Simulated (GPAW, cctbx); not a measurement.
## Bonding in LiHfMg3Cu3 as X-rays see it

Aim: compute the bonding part of the density of LiHfMg3Cu3, find which reflections carry it, and see how it biases an ordinary refinement.

The cell comes from substitution in a known structure type and wasn't matched to any measured phase. All numbers below are calculated.

**1. Find the equilibrium geometry**

The density hangs on the geometry, so cell and atoms are relaxed first, with the symmetry held. The cutoff is set higher than for the density because stress converges slowly with plane waves.

Settings: GPAW 26.7.0, PBE, 670 eV, 4×4×4 k-points, Fermi–Dirac width 0.1 eV, BFGS to 0.03 eV/Å.

```text
cell
1.0
    -4.721000000    0.000000000    0.000000000
     0.000000000   -5.870000000    0.000000000
     0.000000000    2.935000000    5.123000000
Hf Cu Mg Li
1 3 3 1
Direct
0.500000000 0.666400000 0.332800000
0.000000000 0.334000000 0.668000000
0.000000000 0.349400000 0.186600000
0.000000000 0.837200000 0.186600000
0.500000000 0.159800000 0.319600000
0.500000000 0.160300000 0.838000000
0.500000000 0.677700000 0.838000000
0.000000000 0.831400000 0.662800000
```

```console
$ OMP_NUM_THREADS=1 mpirun -n 4 gpaw python run.py > gpaw.log
```

```text
BFGS:    0      -23.939812        0.883498
BFGS:    1      -23.971764        0.746548
BFGS:    2      -24.096183        0.602771
BFGS:    3      -24.112060        0.566456
...
BFGS:   31      -24.379922        0.056226
BFGS:   32      -24.380402        0.043168
BFGS:   33      -24.380619        0.016231
cell  4.3082 6.2339 6.1241  120.59 90.00 90.00
volume 141.577 A^3, largest force 0.013 eV/A, largest stress 0.12 GPa
```

After 33 steps the volume has changed by -0.3 % and the energy by -0.441 eV; the largest stress left is 0.12 GPa. It took 24 min on 4 cores of Arm Neoverse V1 (shared host), peak memory 1.8 GiB.

Relaxed structure: Amm2 (no. 38), a = 4.3082 Å, b = 6.2339 Å, c = 10.5432 Å, α = 90.00°, β = 90.00°, γ = 90.00°.

```
atom  mult.    x       y       z
 Hf1      2  1/2     1/2  0.8323
 Cu1      2    0     1/2  0.1990
 Cu2      4    0  0.2737  0.8992
 Mg1      2  1/2     1/2  0.3529
 Mg2      4  1/2  0.2645  0.0857
 Li1      2    0     1/2  0.6301
```

**2. The all-electron density**

X-rays see the whole electron density, so the PAW density is rebuilt with its core regions. Subtracting spherical free atoms from the same code cancels the cores and leaves the deformation density Δρ, the part due to bonding.

Settings: PBE, 550 eV, 6×5×5 k-points (along the axes of the calculation cell), Fermi–Dirac width 0.1 eV; primitive cell of 8 atoms.

```console
$ OMP_NUM_THREADS=1 mpirun -n 4 gpaw python run.py > gpaw.log
```

```text
|iter:   1|       0s |  -30.443767 | +0.40 |       |
|iter:   2|       5s |  -25.912182 | -0.91 | -0.92 |
|iter:   3|       9s |  -24.629157 | -1.24 | -1.18 |
...
|iter:  12|      46s |  -24.248062c| -6.49 | -4.35c|
|iter:  13|      50s |  -24.248063c| -7.13 | -4.70c|
|iter:  14|      54s |  -24.248063c| -7.62c| -5.14c|
```

```text
grid (48, 70, 70)  electrons 198.000  moved by bonding 1.426 e
deformation density beyond 0.5 A of the nuclei: max 0.112, min -0.174 e/A^3
atom        x       y       z   Voronoi charge  moment
Hf1    0.5000  0.6677  0.3323      0.122       0.00
Cu2    0.0000  0.3010  0.6990      0.012       0.00
Cu3    0.0000  0.3745  0.1730     -0.077       0.00
Cu4    0.0000  0.8270  0.6255     -0.077       0.00
Mg5    0.5000  0.1471  0.8529      0.046       0.00
Mg6    0.5000  0.1788  0.3501      0.045       0.00
Mg7    0.5000  0.6499  0.8212      0.045       0.00
Li8    0.0000  0.8699  0.1301     -0.115       0.00
mean inner potential of superposed free atoms 16.197 V
total magnetic moment 0.000 muB
```

Deformation density in a plane through the shortest contact of the Hf atom at the origin, in 0.01 e/Å³ (clipped at ±99); x from -1.6 to 4.3 Å, y from 2.4 down to -2.4 Å:

```text
  1   .   .   .  -5   2   3   1  -1  -2  -2  -1   0   1   1   1
  2  -7 -12  -4   2   5   4   2   1   0  -1   0   0   1   1   1
  4   3   4   6   5   5   5   4   3   2   1   1   1   1   1   1
  5   4   4   3   1   2   3   4   5   4   2   1   1   1   1   1
  4   2   0  -2  -3  -3  -1   3   5   4  -3  -5  -2   1   1   1
  2   0  -2   2   .  -6  -3   1   5   1 -14   .  -8  -2   1   1
  1  -2  -1   .   .   .  -1   1   6   0   .   .   .  -5   2   2
  1  -3  -4   5   .   3   0   1   5   0 -11   . -10   0   4   3
  1  -2  -5  -3   0  -2  -2   2   4   3  -1   0   4   5   5   5
  1  -1  -2  -3  -3  -2   1   3   4   5   4   5   5   4   3   4
  0   0   0   0   0   1   2   3   4   4   3   1  -1  -3  -2   1
  0   0   1   1   2   2   2   2   3   3   0  -2   1  -5  -4  -3
  1   1   2   2   2   2   2   2   2   1  -2   1   .   .   .  -3
```

Atoms in or within 0.15 Å of the plane: Hf (0.0, 0.0), Cu (2.7, 0.0) Å. Dots mark points within about 0.45 Å of a nucleus; large values next to them are atomic features.

Li gains most (-0.12 e) and Hf loses most (+0.12 e), in averages over each element's sites, which isn't the order of electronegativity: valence and coordination count too, and Voronoi cells cut space at the midplane whatever the atoms' sizes. Along the shortest contact from the Hf atom at the map's origin, Hf–Cu at 2.67 Å, Δρ is +0.04 e/Å³ at the midpoint and highest, +0.06, 1.61 Å from Hf (points within 0.5 Å of a nucleus left out): little piles up between the atoms, as is usual in a metallic crystal, which this run finds. At the midpoints of other shortest contacts it is +0.01 (Cu–Mg, 2.70 Å), +0.04 (Cu–Cu, 2.71 Å), 0.00 (Mg–Li, 2.75 Å) and 0.00 (Mg–Mg, 2.94 Å) e/Å³. Point values carry grid noise of about 0.01 e/Å³. The run needed 14 iterations, 68 s.

**3. Structure factors**

The Fourier components of Δρ, added to those of the free atoms, give the static X-ray structure factors; the Mott–Bethe relation turns them into the Fourier components V of the potential that fast electrons feel.

```text
static structure factors of the conventional cell: F in electrons, V (Mott-Bethe) in volts
   h  k  l      d  |F| table  |F| free   |F| DFT   change   |V| free  |V| DFT  change %
   0  1  1  5.3661   104.631   104.555   104.684    0.129     1.999    1.943     -2.8
   0  0  2  5.2716   179.905   179.736   179.817    0.082     3.684    3.648     -1.0
   1  0  0  4.3082    30.646    31.183    31.264    0.080     1.447    1.423     -1.7
   1  1  1  3.3594   134.737   134.566   134.369   -0.197     2.427    2.463      1.5
   1  0  2  3.3359    53.553    53.665    53.682    0.017     0.606    0.611      0.8
   0  2  0  3.1170    67.267    67.383    67.503    0.120     1.026    1.007     -1.8
   0  1  3  3.0614   155.667   155.369   154.870   -0.499     2.890    2.963      2.5
   0  2  2  2.6830   154.888   154.586   154.128   -0.458     3.828    3.881      1.4
   0  0  4  2.6358   168.268   167.950   167.448   -0.502     4.505    4.561      1.3
   1  2  0  2.5253   144.600   144.215   143.692   -0.523     2.421    2.475      2.2
   1  1  3  2.4955    84.677    84.601    84.404   -0.197     1.734    1.764      1.8
   1  2  2  2.2775   262.531   261.497   259.982   -1.515     6.225    6.353      2.1
   1  0  4  2.2484   238.557   237.645   236.348   -1.297     5.394    5.501      2.0
   2  0  0  2.1541   304.665   303.309   301.919   -1.390     6.962    7.067      1.5
```

The largest X-ray change is -1.51 e on 122, 0.6 % of |F|. For electrons V goes as (Z − F)/g², so a change of F counts against Z − F, which is small at low angle and wherever the atoms' terms cancel: |V| of 011 moves by -2.8 % (2.00 to 1.94 V) against +0.1 % in |F|. The last three rows still change by up to 1.51 e; the table stops while the angles are still low. The tabulated Hartree–Fock atoms differ from the free DFT atoms by up to 1.36 e, so the choice of reference atom matters too.

**4. The functional ladder**

The same geometry is run with other functionals, to see whether the bonding signal is larger than the spread between approximations. Free atoms are LDA for LDA and PBE otherwise; meta-GGAs and hybrids keep PBE cores. Any other changed setting is in the row's label.

```csv
run,ΔF 122 (e),ΔF 120 (e),ΔF 004 (e),q(Li) (e),moved (e),time
PBE,-1.515,-0.523,-0.502,-0.115,1.426,68 s
LDA,-1.478,-0.499,-0.477,-0.108,1.398,62 s
SCAN,-1.462,-0.441,-0.486,-0.098,1.517,3.6 min
```

At the base's settings ΔF(122) spans -1.515 to -1.462 e, a spread of 3 % of the PBE value; over the three listed reflections the spread is at most 16 %, so sign and size hold across the functionals. Times are from shared hosts.

**5. Refining ordinary atoms against data with bonding**

Routine crystallography fits spherical atoms. To see the bias, intensities are simulated from tabulated atoms plus the DFT change ΔF, so that bonding alone can misfit (9288 reflections of the full sphere, merged to the counts below, to 0.4 Å, 0.5 % proportional noise plus counting noise, assumed isotropic U as listed, Δρ smeared by the mean U) and refined with cctbx over different ranges.

```csv
range,data,R1,GooF,U Hf1 (true 0.0027),U Cu1 (true 0.0038),U Cu2 (true 0.0038),U Mg1 (true 0.0051),largest shift (Å),"Δρ max, min (e/Å³)"
all data,2601,0.0056,0.95,0.0027,0.0038,0.0038,0.0051,0.0050,"0.43, -0.40"
"low resolution, d > 0.84",313,0.0034,1.01,0.0026,0.0037,0.0038,0.0049,0.0016,"0.13, -0.15"
"high order, d < 0.75",2172,0.0064,0.94,0.0027,0.0038,0.0038,0.0052,0.0065,"0.35, -0.37"
"occupancies free, d > 0.7",522,0.0037,1.00,0.0026,0.0038,0.0037,0.0050,0.0019,"0.17, -0.15"
```

With all data GooF is 0.95, so at this noise the bonding hardly shows; the top residual peak lies 1.44 Å from Cu and 1.44 Å from Cu, between them. No U is off by more than 3 s.u. at low resolution. With Hf1 held at 1 and the scale free, the other occupancies refine to Cu1 1.000(0.002), Cu2 1.000(0.001), Mg1 1.000(0.004) and Mg2 1.000(0.003), within three s.u. of full.

**6. Answer**

Bonding moves 1.43 e in the primitive cell of LiHfMg3Cu3 and changes the structure factors of the conventional cell in the table above by at most 1.51 e (122, 0.6 %). The shortest bond, Hf–Cu, has Δρ = +0.04 e/Å³ at its midpoint, with no localised bond charge. At the base's settings ΔF(122) spans -1.515 to -1.462 e, a spread of 3 % of the PBE value; over the three listed reflections the spread is at most 16 %, so sign and size hold across the functionals. With all data GooF is 0.95, so at this noise the bonding hardly shows. Limits: static density, frozen cores, no spin–orbit coupling.

[Outputs are excerpts: Python notices, other lines and further rows are left out; steps that failed or that the build refused (PBEsol, TPSS) are not shown.]

[Logs are printed without paths, hosts, clocks, repeated set-up lines and the standing remarks that a program may print on its own settings, such as how far it seeks lower states.]
